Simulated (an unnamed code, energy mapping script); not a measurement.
# CrTe in the zinc-blende structure: energy mapping under LDA, part 2 of 2

Aim: the exchange couplings of CrTe in the zinc-blende structure from the energies of a few collinear orders, and the ordering temperature that they give.

LDA; plane waves, collinear spin, no spin–orbit coupling.

So far. Step 6 (Run 5 (parallel; cell C, 6 atoms)): The run ends ferromagnetic. For each magnetic atom its energy differs from the parallel run of the first cell by -0.38 meV, an error that one common reference would have brought in. Step 7 (Uncompensated ++− start in cell C (6 atoms)): The run ends ferrimagnetic, 88.38 meV a magnetic atom above the parallel order of its cell (energies taken at zero occupation width, not the printed F).

In doubt: warnings of the run leave room for a lower electronic state (step 9), so energies may not be the lowest and differences between runs may mislead.

## Step 8: Parallel start in cell D (6 atoms)

The parallel order again, as the reference for this cell.

This run holds the same structure in another cell (b 4.507 → 6.374 Å, c 11.040 → 7.807 Å, α 90.0 → 114.1°, β 90.0 → 106.8°, γ 120.0 → 90.0°).

Contents of input.yaml:

```yaml
crystal:
  lattice:
    - [0.0, -3.18706341, -3.18706341]
    - [-6.37412682, 0.0, 0.0]
    - [3.18706341, 6.37412682, -3.18706341]
  atoms:
    - { symbol: Cr, position: [0.666666667, 0.666666667, 0.333333333], spin: 3.0 }
    - { symbol: Cr, position: [0.333333333, 0.333333333, 0.666666667], spin: 3.0 }
    - { symbol: Cr, position: [0.0, 0.0, 0.0], spin: 3.0 }
    - { symbol: Te, position: [0.166666667, 0.416666667, 0.333333333] }
    - { symbol: Te, position: [0.833333333, 0.083333333, 0.666666667] }
    - { symbol: Te, position: [0.5, 0.75, 0.0] }
magnetization:
  spin_polarized: true
kpoints:
  mp_grid: { grid: [9, 9, 9] }
hamiltonian:
  xc: lda
scf:
  occupations: { method: fermi_dirac, width: 0.05 }
output:
  eigenvalues: true
```

On the command line:

```console
> dft run input.yaml --threads 4 --pin off --max-ram 8192MiB --backend cpu --events-out ev --progress --plain --runs-dir out
```

Numbers of over 12 decimals in the logs are rounded to 6 here.

What it wrote:

```text
[...]
Crystal: 6 atoms, lattice volume = 194.233 Å³
Basis set: ecut = 420 eV, 3795 PW (Γ)
Bands: 60, of which v1, the nominal top of the filled ones, is band 45 counted from 1 (44 counted from 0)
Symmetry: 12 space group operations
[...]
k-points: 125 of 729 (time reversal used)
[...]
Starting moments: Σ|m| = 9 μB on 3 of 6 sites
[...]
k-point 0 ↑: bands = [... 41 lower, 5.4016, 5.4017, 5.4175, 5.4175, 5.7848, 5.7848, 5.9304, 5.9304, ... 11 higher]
  k-point 1 ↑: bands = [... 41 lower, 5.3826, 5.3956, 5.4022, 5.4549, 5.6613, 5.8599, 5.9629, 5.9760, ... 11 higher]
  k-point 2 ↑: bands = [... 41 lower, 5.3794, 5.4048, 5.4274, 5.4909, 5.5638, 5.8833, 6.0096, 6.1321, ... 11 higher]
  k-point 124 ↓: bands = [... 41 lower, 8.2214, 8.2214, 8.2697, 8.4077, 8.4078, 8.4652, 8.4652, 8.9023, ... 11 higher]
[key lines of the parts left out:]
SCF converged after 12 iterations
Magnetization: 12.0000 μB (51.0000 up, 39.0000 down)
Free energy (F): -30447.201046 eV
Fermi energy:    6.679311 eV
```

Run time: 1.8 min. Hardware: 4 threads of Intel Xeon at 2.70GHz, shared host; peak memory 2 GiB.

The run ends ferromagnetic. For each magnetic atom its energy differs from the parallel run of the first cell by 0.22 meV, an error that one common reference would have brought in.

## Step 9: Order 8: uncompensated ++−, cell D of 6 atoms

This order reverses 6.67 of the 12 neighbours at 4.51 Å, 2.67 of the 6 neighbours at 6.37 Å and 8 of the 24 neighbours at 7.81 Å, counted for an average magnetic atom.

input.yaml, as its differences from that of step 8:

```diff
@@ -8,3 +8,3 @@
     - { symbol: Cr, position: [0.333333333, 0.333333333, 0.666666667], spin: 3.0 }
-    - { symbol: Cr, position: [0.0, 0.0, 0.0], spin: 3.0 }
+    - { symbol: Cr, position: [0.0, 0.0, 0.0], spin: -3.0 }
     - { symbol: Te, position: [0.166666667, 0.416666667, 0.333333333] }
```

What it wrote:

```text
[...]
Crystal: 6 atoms, lattice volume = 194.233 Å³
Basis set: ecut = 420 eV, 3795 PW (Γ)
Bands: 60, of which v1, the nominal top of the filled ones, is band 45 counted from 1 (44 counted from 0)
Symmetry: 4 space group operations
[...]
k-points: 125 of 729 (time reversal used)
[...]
Starting moments: Σ|m| = 9 μB on 3 of 6 sites
[...]
k-point 0 ↑: bands = [... 41 lower, 5.3953, 5.5903, 5.6798, 5.7664, 6.3132, 6.9405, 7.0726, 7.3437, ... 11 higher]
  k-point 1 ↑: bands = [... 41 lower, 5.3986, 5.6325, 5.6425, 5.7604, 6.3483, 6.9295, 6.9841, 7.3392, ... 11 higher]
  k-point 2 ↑: bands = [... 41 lower, 5.4205, 5.5575, 5.7238, 5.7677, 6.4251, 6.7946, 6.9119, 7.3271, ... 11 higher]
  k-point 124 ↓: bands = [... 41 lower, 5.9341, 6.2376, 6.3327, 7.8374, 7.9158, 8.1156, 8.1861, 8.1949, ... 11 higher]
[key lines of the parts left out:]
SCF converged after 15 iterations
Magnetization: 3.4075 μB (46.7038 up, 43.2962 down)
Free energy (F): -30446.696927 eV
Fermi energy:    6.470931 eV
```

It took 2.3 min on 4 threads; peak memory 2 GiB; 8.2 min of CPU time.

The run ends ferrimagnetic, 173.77 meV a magnetic atom above the parallel order of its cell (energies taken at zero occupation width, not the printed F).

## Step 10: From energies to couplings

Each energy difference is a sum of couplings weighted by the pairs that the order reverses. A few near shells are fitted to the differences by least squares. Energies are those extrapolated to zero occupation width, not the free energies F.

The orders side by side; each is measured from the parallel order in the same cell and on the same mesh:

```
                      order  atoms  energy (meV a magnetic atom)  moments (μB)  moments kept as typed  opposed neighbours at 4.51, 6.37, 7.81 Å
         parallel in cell A      4                          0.00          3.65                    yes                                   0, 0, 0
   compensated +− in cell A      4                        145.87          3.51                    yes                                  6, 6, 12
         parallel in cell B      4                          0.00          3.65                    yes                                   0, 0, 0
   compensated +− in cell B      4                        199.11          3.47                    yes                                  8, 0, 16
         parallel in cell C      6                          0.00          3.65                    yes                                   0, 0, 0
uncompensated ++− in cell C      6                         88.38  3.55 to 3.57                    yes                                  4, 4, 12
         parallel in cell D      6                          0.00          3.65                    yes                                   0, 0, 0
uncompensated ++− in cell D      6                        173.77  3.45 to 3.58                    yes                             6.67, 2.67, 8
```

The Heisenberg fit (each pair counts twice, positive J is ferromagnetic):

| pair | distance (Å) | neighbours | J (meV) |
| --- | --- | --- | --- |
| Cr–Cr | 4.51 | 12 | 14.4 |
| Cr–Cr | 6.37 | 6 | -0.329 |
| Cr–Cr | 7.81 | 24 | -0.967 |

Adding the shell at 9.01 Å gives 14, -0.29, -1.0 and -0.10 meV and a mean-field temperature of 1132 K, an exact solve that tests nothing.

The script's first fit left out a shell that the energies need; these couplings, and the temperatures drawn from them, were computed anew from the same energies.

In mean field these couplings order at 1139 K, at q = 0 (the pattern repeats with the chemical cell).

## Step 11: Monte Carlo

Mean field ignores fluctuations and overstates the ordering temperature, so the model is also sampled. The heat capacity peaks where order sets in.

Classical unit spins with these couplings on 8×8×4 copies of a cell that holds the lowest order (512 spins), heat-bath sweeps, cooled from random directions, 300 sweeps to settle and 900 measured at each temperature.

```csv
T (K),order along the lowest pattern,net moment,heat capacity (k_B a spin)
137,0.94,0.94,1.16
254,0.89,0.89,1.35
372,0.83,0.83,0.99
489,0.77,0.77,1.49
606,0.69,0.69,1.52
724,0.57,0.57,1.73
783,0.48,0.48,2.27
900,0.23,0.23,1.47
1017,0.13,0.13,0.70
1135,0.10,0.10,0.45
1252,0.08,0.08,0.27
```

The smoothed heat capacity peaks at 788 K.

## Step 12: Comparison

The first set of orders, under PBE+U (3.5 eV), took 34 min of CPU time summed over its finished orders (seed run apart), these 27 min.

```csv
quantity,this set,first set
"J at 4.51 Å, meV",14.4,20.6
"J at 6.37 Å, meV",-0.329,0.152
"J at 7.81 Å, meV",-0.967,-0.979
"ordering temperature, mean field, K",1139,1734
"heat-capacity peak, Monte Carlo, K",788,1254
```

The coupling that led in the first set goes from 20.6 to 14.4 meV.

## Step 13: Results

```
lowest order tried                    : parallel
largest fitted value, Cr–Cr at 4.51 Å : 14.4 meV
ordering temperature, mean field      : 1139 K
heat-capacity peak, Monte Carlo       : 788 K
```

**Reading.** Of the orders tried, CrTe in the zinc-blende structure prefers parallel moments under LDA, and the heat capacity of the fitted model peaks near 788 K (Monte Carlo, classical spins). The coupling at 4.51 Å is 0.70 times that of the first set, at 0.79 times the CPU time. The largest fitted coupling is the Cr–Cr pair at 4.51 Å, ferromagnetic at 14 meV, across a ligand at about 109°. The orders also reverse pairs at 9.01 Å, which are not fitted, so the fitted values hold their part too. With 4 differences for 3 couplings the fit misses by 0.68 meV at most, a small part of the spread. In the fitted orders moments change by up to 5.5 % against the parallel run of the same cell, so the mapping is rough. Every order is gapless on its mesh at this level. In a metal exchange reaches farther, and a short model of fixed moments is less apt. Monte Carlo puts the peak at 0.69 of the mean-field temperature, since mean field leaves out fluctuations. In tests on simple cubic and body-centred models such peaks lay 5 to 6 % under the bulk value. The parallel order holds 4 μB a magnetic atom, spin 2; the common factor (S+1)/S would raise the classical 788 K to 1181 K, a correction that often overshoots. The cell was built from a prototype and relaxed; a distortion that needs a larger cell, or another structure that the compound may prefer, is not captured.

[Logs and program files are shortened in this print: banners, set-up blocks, solver, clock and traceback lines can be left out without a mark of their own.]

[Logs are printed without paths, hosts, clocks, repeated set-up lines and the standing remarks that a program may print on its own settings, such as how far it seeks lower states.]

[Hosts, paths, dates, database ids (printed as entryN), source tags and the programs' standing remarks are cut or masked in the printed files.]

[Where a cell is said to come from a database of computed structures, the database is the Materials Project.]
